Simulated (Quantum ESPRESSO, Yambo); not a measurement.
# Quasiparticle gap of LiBr (honeycomb monolayer) in Yambo, part 2 of 2

How does a plane-wave GW calculation on LiBr (honeycomb monolayer) run from the first input to the gap?

Quantum ESPRESSO 7.5 and Yambo 5.3.0; PBE and many-body steps on it, plane waves. Known limits of the many-body steps: not at the basis limit; no spin-orbit coupling.

So far. Step 3 (Bands along the symmetry lines): The gap is 5.271 eV, as in the run before at this level. Step 4 (Empty states on the mesh, 6×6×1 mesh, 112 bands): On this mesh the gap is 5.271 eV.

### 5. Conversion and set-up

This step: Yambo 5.3.0; conversion and set-up on PBE, plane waves, norm-conserving pseudopotentials.

The states are converted to the many-body program's format and the q mesh is built.

Command:

```sh
$ (cd o/x.save; p2y > p2y.log; mv SAVE ../..); yambo > setup.log
```

Log:

```text
 Yambo, version 5.3.0

 [02] CORE Variables Setup
 =========================

  [02.01] Unit cells
  ==================

  Cell kind             :  HCP
  Atoms in the cell     :  Li  Br
  number of Li atoms    :  1
  number of Br atoms    :  1

  List of atomic masses
  Mass of Li    :  6.940000
  Mass of Br    :  79.90400

  List of atomic coordinates    : [cc]
  Li1       : -0.14845E-09   4.6236       13.223      order 1
  Br1       :   4.00414   2.31179  13.23288  order 2

  Alat factors          :   8.00828   6.93538  26.45617 [a.u.]
  Direct lattice volume :   1469.39    [a.u.]
  Direct lattice vectors:  A[ 1 ]  A[ 2 ]  A[ 3 ]
   A[ 1 ]:   1.0000     -0.54495E-10   0.0000      [iru]
    8.0083     -0.37795E-09   0.0000      [cc]
   A[ 2 ]: -0.500000  1.000000  0.000000  [iru]
  -4.004141  6.935376  0.000000  [cc]
   A[ 3 ]:  0.000000  0.000000  1.000000  [iru]
    0.00000   0.00000  26.45617  [cc]

  Recip. lattice volume :  0.168812 [a.u.]
  Recip. lattice vectors:  B[ 1 ]  B[ 2 ]  B[ 3 ]
   B[ 1 ]:  1.000000  0.500000  0.000000  [iku]
   0.784586  0.452981 -0.000000  [cc]
   B[ 2 ]:  0.54495E-10   1.0000       0.0000      [iku]
   0.42756E-10  0.90596      -0.0000      [cc]
   B[ 3 ]:  0.000000  0.000000  1.000000  [iku]
  -0.000000 -0.000000  0.237494  [cc]

  [02.02] Symmetries
  ==================

  Inversion symmetry    : yes
  Spatial inversion     : no
  Inversion index       :   7
  K-space Time-reversal : yes
  Magnetic symmetries   : no
  Time-reversal derived K-space symmetries:   7  12
  Group table correct   : yes
  Symmetries units      :  [cc]

   [S  1]:   1.0000      0.72287E-27   0.0000      0.19968E-16   1.0000       0.0000       0.0000       0.0000       1.0000
   [S  2]: -0.500000  0.866025  0.000000 -0.866025 -0.500000  0.000000  0.000000  0.000000  1.000000
   [S  3]: -0.500000 -0.866025  0.000000  0.866025 -0.500000  0.000000  0.000000  0.000000  1.000000
   [S  4]:  -1.0000      0.94389E-10   0.0000      0.10899E-09   1.0000       0.0000       0.0000       0.0000       1.0000
   [S  5]:  0.500000  0.866025  0.000000  0.866025 -0.500000  0.000000  0.000000  0.000000  1.000000
   [S  6]:  0.500000 -0.866025  0.000000 -0.866025 -0.500000  0.000000  0.000000  0.000000  1.000000
   [S* 7]:  -1.0000     -0.72287E-27  -0.0000     -0.19968E-16  -1.0000      -0.0000      -0.0000      -0.0000      -1.0000
   [S* 8]:  0.500000 -0.866025 -0.000000  0.866025  0.500000 -0.000000 -0.000000 -0.000000 -1.000000
   [S* 9]:  0.500000  0.866025 -0.000000 -0.866025  0.500000 -0.000000 -0.000000 -0.000000 -1.000000
   [S*10]:   1.0000     -0.94389E-10  -0.0000     -0.10899E-09  -1.0000      -0.0000      -0.0000      -0.0000      -1.0000
   [S*11]: -0.500000 -0.866025 -0.000000 -0.866025  0.500000 -0.000000 -0.000000 -0.000000 -1.000000
   [S*12]: -0.500000  0.866025 -0.000000  0.866025  0.500000 -0.000000 -0.000000 -0.000000 -1.000000

  [02.03] Reciprocal space
[...]
K/Q-points units:
  rlu = crystal or reduced units; cc = cartesian coordinates; iku = interal k-units

  K [1]          [rlu]:  0.000000  0.000000  0.000000
         WF components:  16381
  K [2]          [rlu]:  0.94055E-27  0.16667       0.0000
         WF components:  16411
  K [3]          [rlu]: -0.47971E-26  0.33333       0.0000
         WF components:  16455
  K [4]          [rlu]:  0.87573E-26 -0.50000       0.0000
         WF components:  16436
  K [5]          [rlu]:  0.166667  0.166667  0.000000
         WF components:  16431
  K [6]          [rlu]:  0.166667  0.333333  0.000000
         WF components:  16453
  K [7]          [rlu]:  0.333333  0.333333  0.000000
         WF components:  16479

  [02.05] Energies & Occupations
  ==============================

  [X] === General ===
  [X] Electronic Temperature                        :  0.000000  0.000000 [eV K]
  [X] Bosonic    Temperature                        :  0.000000  0.000000 [eV K]
  [X] Finite Temperature mode                       : no
  [X] El. density                                   :  0.91852E+23 [cm-3]
  [X] Fermi Level                                   : -4.986948 [eV]

  [X] === Gaps and Widths ===
  [X] Conduction Band Min                           :  5.270513 [eV]
  [X] Valence Band Max                              :  0.000000 [eV]
  [X] Filled Bands                                  :  10
  [X] Empty Bands                                   :   11  112
  [X] Direct Gap                                    :  5.456467 [eV]
  [X] Direct Gap localized at k                     :  1
  [X] Indirect Gap                                  :  5.270513 [eV]
  [X] Indirect Gap between kpts                     :   7   1
  [X] Last valence band width                       :  0.303693 [eV]
  [X] 1st conduction band width                     :  2.039100 [eV]

  E @ K [1]:  [eV]
  -58.26147 -58.26147 -58.20464 -58.20464 -58.18894 -43.72415 -12.37876  -0.49417
[...]
occ @ K [1]
[...]
E @ K [2]:  [eV]
[...]
occ @ K [2]
[...]
E @ K [3]:  [eV]
[...]
occ @ K [3]
[...]
E @ K [4]:  [eV]
[...]
occ @ K [4]
[...]
E @ K [5]:  [eV]
[...]
occ @ K [5]
[...]
E @ K [6]:  [eV]
[...]
occ @ K [6]
[...]
E @ K [7]:  [eV]
[...]
occ @ K [7]
[...]
2.000000  2.000000  0.000000  0.000000  0.000000  0.000000  0.000000  0.000000
   0.000000  0.000000  0.000000  0.000000  0.000000  0.000000  0.000000  0.000000

 [03] Transferred momenta grid and indexing
 ==========================================

 IBZ Q-points                                      :   7
 BZ  Q-points                                      :   36

 K/Q-points units:
 rlu = crystal or reduced units; cc = cartesian coordinates; iku = interal k-units

 Q [1]          [rlu]:  0.000000  0.000000  0.000000
 Q [2]          [rlu]:  0.38429E-17  0.16667       0.0000
 Q [3]          [rlu]:  0.76857E-17  0.33333       0.0000
 Q [4]          [rlu]: -0.11529E-16 -0.50000       0.0000
 Q [5]          [rlu]:  0.166667  0.166667  0.000000
 Q [6]          [rlu]:  0.166667  0.333333  0.000000
 Q [7]          [rlu]:  0.333333  0.333333  0.000000

  [03.01] X indexes
  =================

   [03.01.01] Sigma indexes
   ========================

 [06] Game Over & Game summary
```

### 6. Screening and self-energy, 6×6×1 mesh, 112 bands, screening to 108.8 eV

G0W0 replaces the xc potential by the self-energy, built once from these orbitals. Only a window of levels is corrected, while the sums run over the empty bands that the input names.

This step: G0W0 on PBE, plane waves, norm-conserving pseudopotentials.

The input, gw1.in:

```
HF_and_locXC
gw0
dyson
ppa
em1d
rim_cut
rim_w
RandQpts= 3000000
RandGvec= 100 RL
CUTGeo= "slab z"
RandGvecW= 9 RL
EXXRLvcs= 76 Ry
VXCRLvcs= 304 Ry
Chimod= "HARTREE"
% BndsRnXp
 1 | 112 |
%
NGsBlkXp= 8 Ry
% LongDrXp
 1 | 1 | 0 |
%
% GbndRnge
 1 | 112 |
%
DysSolver= "n"
ExtendOut
PPAPntXp= 27.21138 eV
% QPkrange
 1 | 7 | 8 | 14 |
%
```

Command:

```sh
$ OMP_NUM_THREADS=1 mpirun -n 4 yambo -F gw1.in -J gw1 -C gw1 > gw1.log
```

Log:

```text
 Yambo, version 5.3.0

 [02] CORE Variables Setup
 =========================

  [... cell, symmetries and grids as in the set-up ...]

  [02.05] Energies & Occupations
  ==============================

  [X] === General ===
  [X] Electronic Temperature                        :  0.000000  0.000000 [eV K]
  [X] Bosonic    Temperature                        :  0.000000  0.000000 [eV K]
  [X] Finite Temperature mode                       : no
  [X] El. density                                   :  0.91852E+23 [cm-3]
  [X] Fermi Level                                   : -4.986948 [eV]

  [X] === Gaps and Widths ===
  [X] Conduction Band Min                           :  5.270513 [eV]
  [X] Valence Band Max                              :  0.000000 [eV]
  [X] Filled Bands                                  :  10
  [X] Empty Bands                                   :   11  112
  [X] Direct Gap                                    :  5.456467 [eV]
  [X] Direct Gap localized at k                     :  1
  [X] Indirect Gap                                  :  5.270513 [eV]
  [X] Indirect Gap between kpts                     :   7   1
  [X] Last valence band width                       :  0.303693 [eV]
  [X] 1st conduction band width                     :  2.039100 [eV]

 [03] Transferred momenta grid and indexing
 ==========================================

 IBZ Q-points                                      :   7
 BZ  Q-points                                      :   36

 K/Q-points units:
 rlu = crystal or reduced units; cc = cartesian coordinates; iku = interal k-units

 Q [1]          [rlu]:  0.000000  0.000000  0.000000
 Q [2]          [rlu]:  0.38429E-17  0.16667       0.0000
 Q [3]          [rlu]:  0.76857E-17  0.33333       0.0000
 Q [4]          [rlu]: -0.11529E-16 -0.50000       0.0000
 Q [5]          [rlu]:  0.166667  0.166667  0.000000
 Q [6]          [rlu]:  0.166667  0.333333  0.000000
 Q [7]          [rlu]:  0.333333  0.333333  0.000000

 [04] Coloumb potential Random Integration (RIM)
 ===============================================

 Performing RIM of v_slab

  [04.01] RIM initialization
  ==========================

  * Diagonal components only detected *

  8 x (sBL volume)        :  0.037514 [a.u.]
  sBZ random points       :  3000000
  Points outside the sBZ  :  24000829
  RL volume               :  0.168812 [a.u.]
  Integrated volume       :  0.168806 [a.u.]

  [04.02] RIM integrals
  =====================

  Gamma point sphere radius             :  0.035454 [a.u.]
  Points outside the sphere             :  2398884
  [Int_sBZ(q=0) 1/q^2]*(Vol_sBZ)^(-1/3) =:  7.363111
                                 should be <:  7.795600

  Summary of Coulomb integrals for non-metallic bands |Q|[au] RIM/Bare

  Q [1] 0.100000E-4 0.944521 * Q [2] 0.150994 0.945321
  Q [5] 0.261529 1.006885 * Q [3] 0.301987 1.012249
  Q [6] 0.399492 1.013943 * Q [4] 0.452981 1.012653
  Q [7] 0.523057 1.010462
  Non-periodic chartesian directions : none
  Optical renormalization            :  26.45617 [au]
  Polarizability dimension           : length

 [05] Coloumb potential CutOffslab
 =================================

 Cut directionsZ
 Slab Cutoff:Z
 Symmetry test passed : yes

 [06] Dipoles
 ============

  [06.01] Setup: observables and procedures
  =========================================

 [07] Dynamic Dielectric Matrix (PPA)
 ====================================

 [WR./gw1//ndb.pp]---------------------------------------------------------------
  Brillouin Zone Q/K grids (IBZ/BZ)                :    7   36    7   36
  RL vectors                                       :  19331 [WF]
  Coulomb cutoff potential                         : slab z
  Electronic Temperature                           :  0.000000 [K]
  Bosonic    Temperature                           :  0.000000 [K]
  PPA    diel. fun.  energies                      : Perdew, Burke & Ernzerhof(X)+Perdew, Burke & Ernzerhof(C)
  wavefunctions                                    : Perdew, Burke & Ernzerhof(X)+Perdew, Burke & Ernzerhof(C)
  Global Gauge                                     : length
  X matrix size                                    :   599
  X band range                                     :    1  112
  X e/h energy range                               : -1.000000 -1.000000 [eV]
  X Time ordering                                  : R
  X Hxc Kernel                                     : HARTREE
  X Drude frequency                                :  0.000000  0.000000
  X poles                                          :  100.0000 [o/o]
  RL vectors in the sum                            :  19331
  [r,Vnl] included                                 : yes
  Field direction                                  :  0.707107E-5  0.707107E-5   0.00000
  BZ energy Double Grid                            : no
  BZ energy DbGd points                            : 0
  BZ Q point size factor                           : -1.000000
  X Optical Averaged directions                    : none

 [08] Local Exchange-Correlation + Non-Local Fock
 ================================================

 [VXC] Plane waves :  131511
 [EXS] Plane waves :  16393

 QP @ state[ 1 ] K range:   1   7
 QP @ state[ 1 ] b range:   8  14

 [xc] Functional : Perdew, Burke & Ernzerhof(X)+Perdew, Burke & Ernzerhof(C)
 [xc] LIBXC used to calculate xc functional
  PP Number of Atomic Species                      :  2
  NLCC RL compoments                               :  131511
  PP Number of Atomic Species                      :  2
  NLCC RL compoments                               :  131511

 [xc] E_xc :  -14.19205 [Ha]
      E_xc :  -28.38409 [Ry]

  Local XC kind (lXC) : Perdew, Burke & Ernzerhof(X)+Perdew, Burke & Ernzerhof(C)
  Non-Local XC kind (nlXC) : Hartree-Fock

  Corrections @ K [1] :  [eV]
 <8|nlXC|8> = -17.98577  0.54459E-17 <8|lXC|8> = -12.62814  0.000000
 <9|nlXC|9> = -19.68509 -0.27517E-17 <9|lXC|9> = -14.42210  0.000000
 <10|nlXC|10> = -19.68509 -0.55522E-17 <10|lXC|10> = -14.42210 -0.23602E-16
 <11|nlXC|11> = -2.299031 -0.15175E-18 <11|lXC|11> = -4.917997  0.000000
 <12|nlXC|12> = -1.571243  0.69813E-18 <12|lXC|12> = -3.095995  0.23602E-16
 <13|nlXC|13> = -0.766733  0.12919E-18 <13|lXC|13> = -1.741338  0.000000
 <14|nlXC|14> = -1.461004 -0.34429E-18 <14|lXC|14> = -3.576752 -0.14161E-15

  Corrections @ K [2] :  [eV]
 <8|nlXC|8> = -19.10371 -0.70653E-18 <8|lXC|8> = -13.83064  0.000000
 <9|nlXC|9> = -18.18937 -0.27604E-17 <9|lXC|9> = -12.83058  0.47204E-16
 <10|nlXC|10> = -19.51478 -0.89404E-18 <10|lXC|10> = -14.24697  0.000000
[...]
Corrections @ K [3] :  [eV]
[...]
Corrections @ K [4] :  [eV]
[...]
Corrections @ K [5] :  [eV]
[...]
Corrections @ K [6] :  [eV]
[...]
Corrections @ K [7] :  [eV]
[...]
<10|nlXC|10> = -19.14871  0.14427E-16 <10|lXC|10> = -13.74813 -0.94408E-16
 <11|nlXC|11> = -1.634342  0.29646E-18 <11|lXC|11> = -5.062446  0.35403E-16
 <12|nlXC|12> = -1.349598  0.75776E-18 <12|lXC|12> = -4.231933  0.70806E-16
 <13|nlXC|13> = -2.719484  0.30220E-19 <13|lXC|13> = -5.541343 -0.47204E-16
 <14|nlXC|14> = -3.130873  0.37201E-18 <14|lXC|14> = -6.033962  0.47204E-16

  [08.01] Hartree-Fock occupations report
  =======================================

  [Hartree-Fock] === General ===
  [Hartree-Fock] Electronic Temperature             :  0.000000  0.000000 [eV K]
  [Hartree-Fock] Bosonic    Temperature             :  0.000000  0.000000 [eV K]
  [Hartree-Fock] Finite Temperature mode            : no
  [Hartree-Fock] El. density                        :  0.91852E+23 [cm-3]
  [Hartree-Fock] Fermi Level                        : -4.986948 [eV]

  [Hartree-Fock] === Gaps and Widths ===
  [Hartree-Fock] Conduction Band Min                :  7.889480 [eV]
  [Hartree-Fock] Valence Band Max                   : -5.400576 [eV]
  [Hartree-Fock] Filled Bands                       :  10
  [Hartree-Fock] Empty Bands                        :   11  112
  [Hartree-Fock] Direct Gap                         :  13.33842 [eV]
  [Hartree-Fock] Direct Gap localized at k          :  1
  [Hartree-Fock] Indirect Gap                       :  13.29006 [eV]
  [Hartree-Fock] Indirect Gap between kpts          :   7   1
  [Hartree-Fock] Last valence band width            :  0.201446 [eV]
  [Hartree-Fock] 1st conduction band width          :  2.848238 [eV]

 [09] Dyson equation: Newton solver
 ==================================

  [09.01] RIM-W interpolation
  ===========================

  [WARNING] RIM-W works only for 2D semiconductors with slab cutoff
  Found compatible q grid: 2D
  q_min[ 1 ]:  0.16667      0.10994E-11   0.0000     [rlu]
   0.166667  0.083333  0.000000 [iku]
  q_min[ 2 ]:  0.38429E-17  0.16667       0.0000     [rlu]
   0.90825E-11  0.16667       0.0000     [iku]
  G-vectors :  13
  G-vectors loaded:  139
  Number of interpolated frequencies:  2

  Evaluating coefficients q = 0
  Evaluating coefficients q = 0

  [09.02] RIM-W integrals
  =======================

  8 x (sBL volume)        :  0.037514 [a.u.]
  sBZ random points       :  3000000
  Points outside the sBZ  :  24000829
  RL volume               :  0.168812 [a.u.]
  Integrated volume       :  0.168806 [a.u.]

  [09.03] RIM integrals
  =====================

  Comparison between head Wc = W - v averages: < Wc > [au] RIM-W/RIM

   < -Wc [Q = 1] > 0.622269E-2 0.289636E-5 * < -Wc [Q = 2] > 0.001945 0.001882
   < -Wc [Q = 3] > 0.442508E-3 0.435865E-3 * < -Wc [Q = 4] > 0.159419E-3 0.157529E-3
   < -Wc [Q = 5] > 0.622764E-3 0.613899E-3 * < -Wc [Q = 6] > 0.225438E-3 0.223316E-3
   < -Wc [Q = 7] > 0.114732E-3 0.114269E-3

  Comparison between head Wc = W - v averages: < Wc > [au] RIM-W/RIM

   < -Wc [G = 1,G`=0] > 0.622269E-2 0.289636E-5 * < -Wc [G = 2,G`=0] >-0.715018E-3  0.00000
   < -Wc [G = 3,G`=0] >-0.715018E-3  0.00000 * < -Wc [G = 4,G`=0] > 0.498559E-4  0.00000
   < -Wc [G = 5,G`=0] > 0.498559E-4  0.00000 * < -Wc [G = 6,G`=0] >-0.340650E-4  0.00000
   < -Wc [G = 7,G`=0] >-0.340650E-4  0.00000 * < -Wc [G = 8,G`=0] >-0.579430E-6  0.00000
   < -Wc [G = 9,G`=0] >-0.288845E-5  0.00000 * < -Wc [G = 10,G`=0] >-0.617266E-6  0.00000
   < -Wc [G = 11,G`=0] >-0.613519E-6  0.00000 * < -Wc [G = 12,G`=0] >-0.297786E-5  0.00000
   < -Wc [G = 13,G`=0] >-0.666135E-6  0.00000

 [10] G0W0 (W PPA)
 =================

 [  GW  ] Bands range     :    1  112
 [GW/PPA] G damping       :  0.100000 [eV]

 QP @ state[ 1 ] K range:   1   7
 QP @ state[ 1 ] b range:   8  14

  Sc/G bands                                       :    1  112
  Sc/G damping                                     :  0.100000 ev
  Sc bands terminator                              : no
  Sx RL components                                 :  16393

  QP @ state[ 1 ] K range                          :   1   7
  QP @ state[ 1 ] b range                          :   8  14
  GF energies kind                                 : Perdew, Burke & Ernzerhof(X)+Perdew, Burke & Ernzerhof(C)
  GF WF`s kind                                     : Perdew, Burke & Ernzerhof(X)+Perdew, Burke & Ernzerhof(C)
  Xs energies kind                                 : Perdew, Burke & Ernzerhof(X)+Perdew, Burke & Ernzerhof(C)
  Xs WF`s kind                                     : Perdew, Burke & Ernzerhof(X)+Perdew, Burke & Ernzerhof(C)

 [14] Game Over & Game summary
```

This step gave:

* G0W0 gap on the mesh: 9.691 eV
* starting gap on the mesh: 5.271 eV
* k of the valence top: 0.3333, 0.3333, 0
* k of the conduction bottom: 0, 0, 0
* least direct G0W0 gap on the computed points: 9.759 eV
* Z at the valence top: 0.8533
* Z at the conduction bottom: 0.9179

The gap on the mesh goes from 5.27 eV to 9.69 eV, a correction of +4.42 eV.

Limits: finite bands, cutoff and mesh; no spin-orbit coupling. v1 is the top filled band, c1 the lowest empty one. The levels before and after the correction (eV, zero at the valence-band top of each column):

```csv
,conduction bottom,valence top
Kohn-Sham,5.27,0.00
G0W0,9.69,0.00
```

```csv
,level,energy (eV)
Kohn-Sham,Γ v3,-0.494
Kohn-Sham,Γ v2-v1,-0.186
Kohn-Sham,Γ c1,5.271
Kohn-Sham,Γ c2,6.701
Kohn-Sham,Γ c3,7.049
Kohn-Sham,Γ c4,8.485
Kohn-Sham,(0.333 0.333 0) v3,-1.330
Kohn-Sham,(0.333 0.333 0) v2,-0.962
Kohn-Sham,(0.333 0.333 0) v1,0.000
Kohn-Sham,(0.333 0.333 0) c1,7.310
Kohn-Sham,(0.333 0.333 0) c2,8.668
Kohn-Sham,(0.333 0.333 0) c3,9.073
Kohn-Sham,(0.333 0.333 0) c4,9.090
G0W0,Γ v3,-0.520
G0W0,Γ v2-v1,-0.068
G0W0,Γ c1,9.691
G0W0,Γ c2,10.698
G0W0,Γ c3,10.729
G0W0,Γ c4,12.791
G0W0,(0.333 0.333 0) v3,-1.304
G0W0,(0.333 0.333 0) v2,-0.935
G0W0,(0.333 0.333 0) v1,0.000
G0W0,(0.333 0.333 0) c1,12.160
G0W0,(0.333 0.333 0) c2,13.297
G0W0,(0.333 0.333 0) c3,13.592
G0W0,(0.333 0.333 0) c4,13.632
```

### 7. Where the time went

Times are wall times on the hardware named with each run, good to a factor of about two.

```csv
step,time,memory (GiB)
ground state,14 s,0.54
bands along the symmetry lines,13 s,0.42
empty states on the mesh,33 s,0.93
```

### 8. Summary of results

- PBE gap: 5.27 eV, indirect
- G0W0 gap on the mesh: 9.69 eV
- GW settings: 6×6×1 mesh, 112 bands, screening to 108.8 eV, Godby-Needs plasmon pole
- known limits: not at the basis limit; no spin-orbit coupling

What this shows: G0W0 moves the gap on the mesh from 5.27 eV to 9.69 eV (+4.42 eV), with Z of 0.85 and 0.92 at the edges. The dearest step here is «screening and self-energy». Bands and cutoff are finite, so the gap is not at the basis limit. The miss can reach some tenths of an eV and take either sign; the mesh is an error of its own. The many-body steps are scalar-relativistic: spin-orbit coupling is not in them.

[Paths, hosts, dates, memory and timing lines, banners, echoed tables and standing remarks are left out of the program output.]

[Logs are printed without paths, hosts, clocks, repeated set-up lines and the standing remarks that a program may print on its own settings, such as how far it seeks lower states.]

[Runs of the session that timed out or met a known fault of the program may be left out.]

[Hosts, paths, dates, database ids (printed as entryN), source tags and the programs' standing remarks are cut or masked in the printed files.]
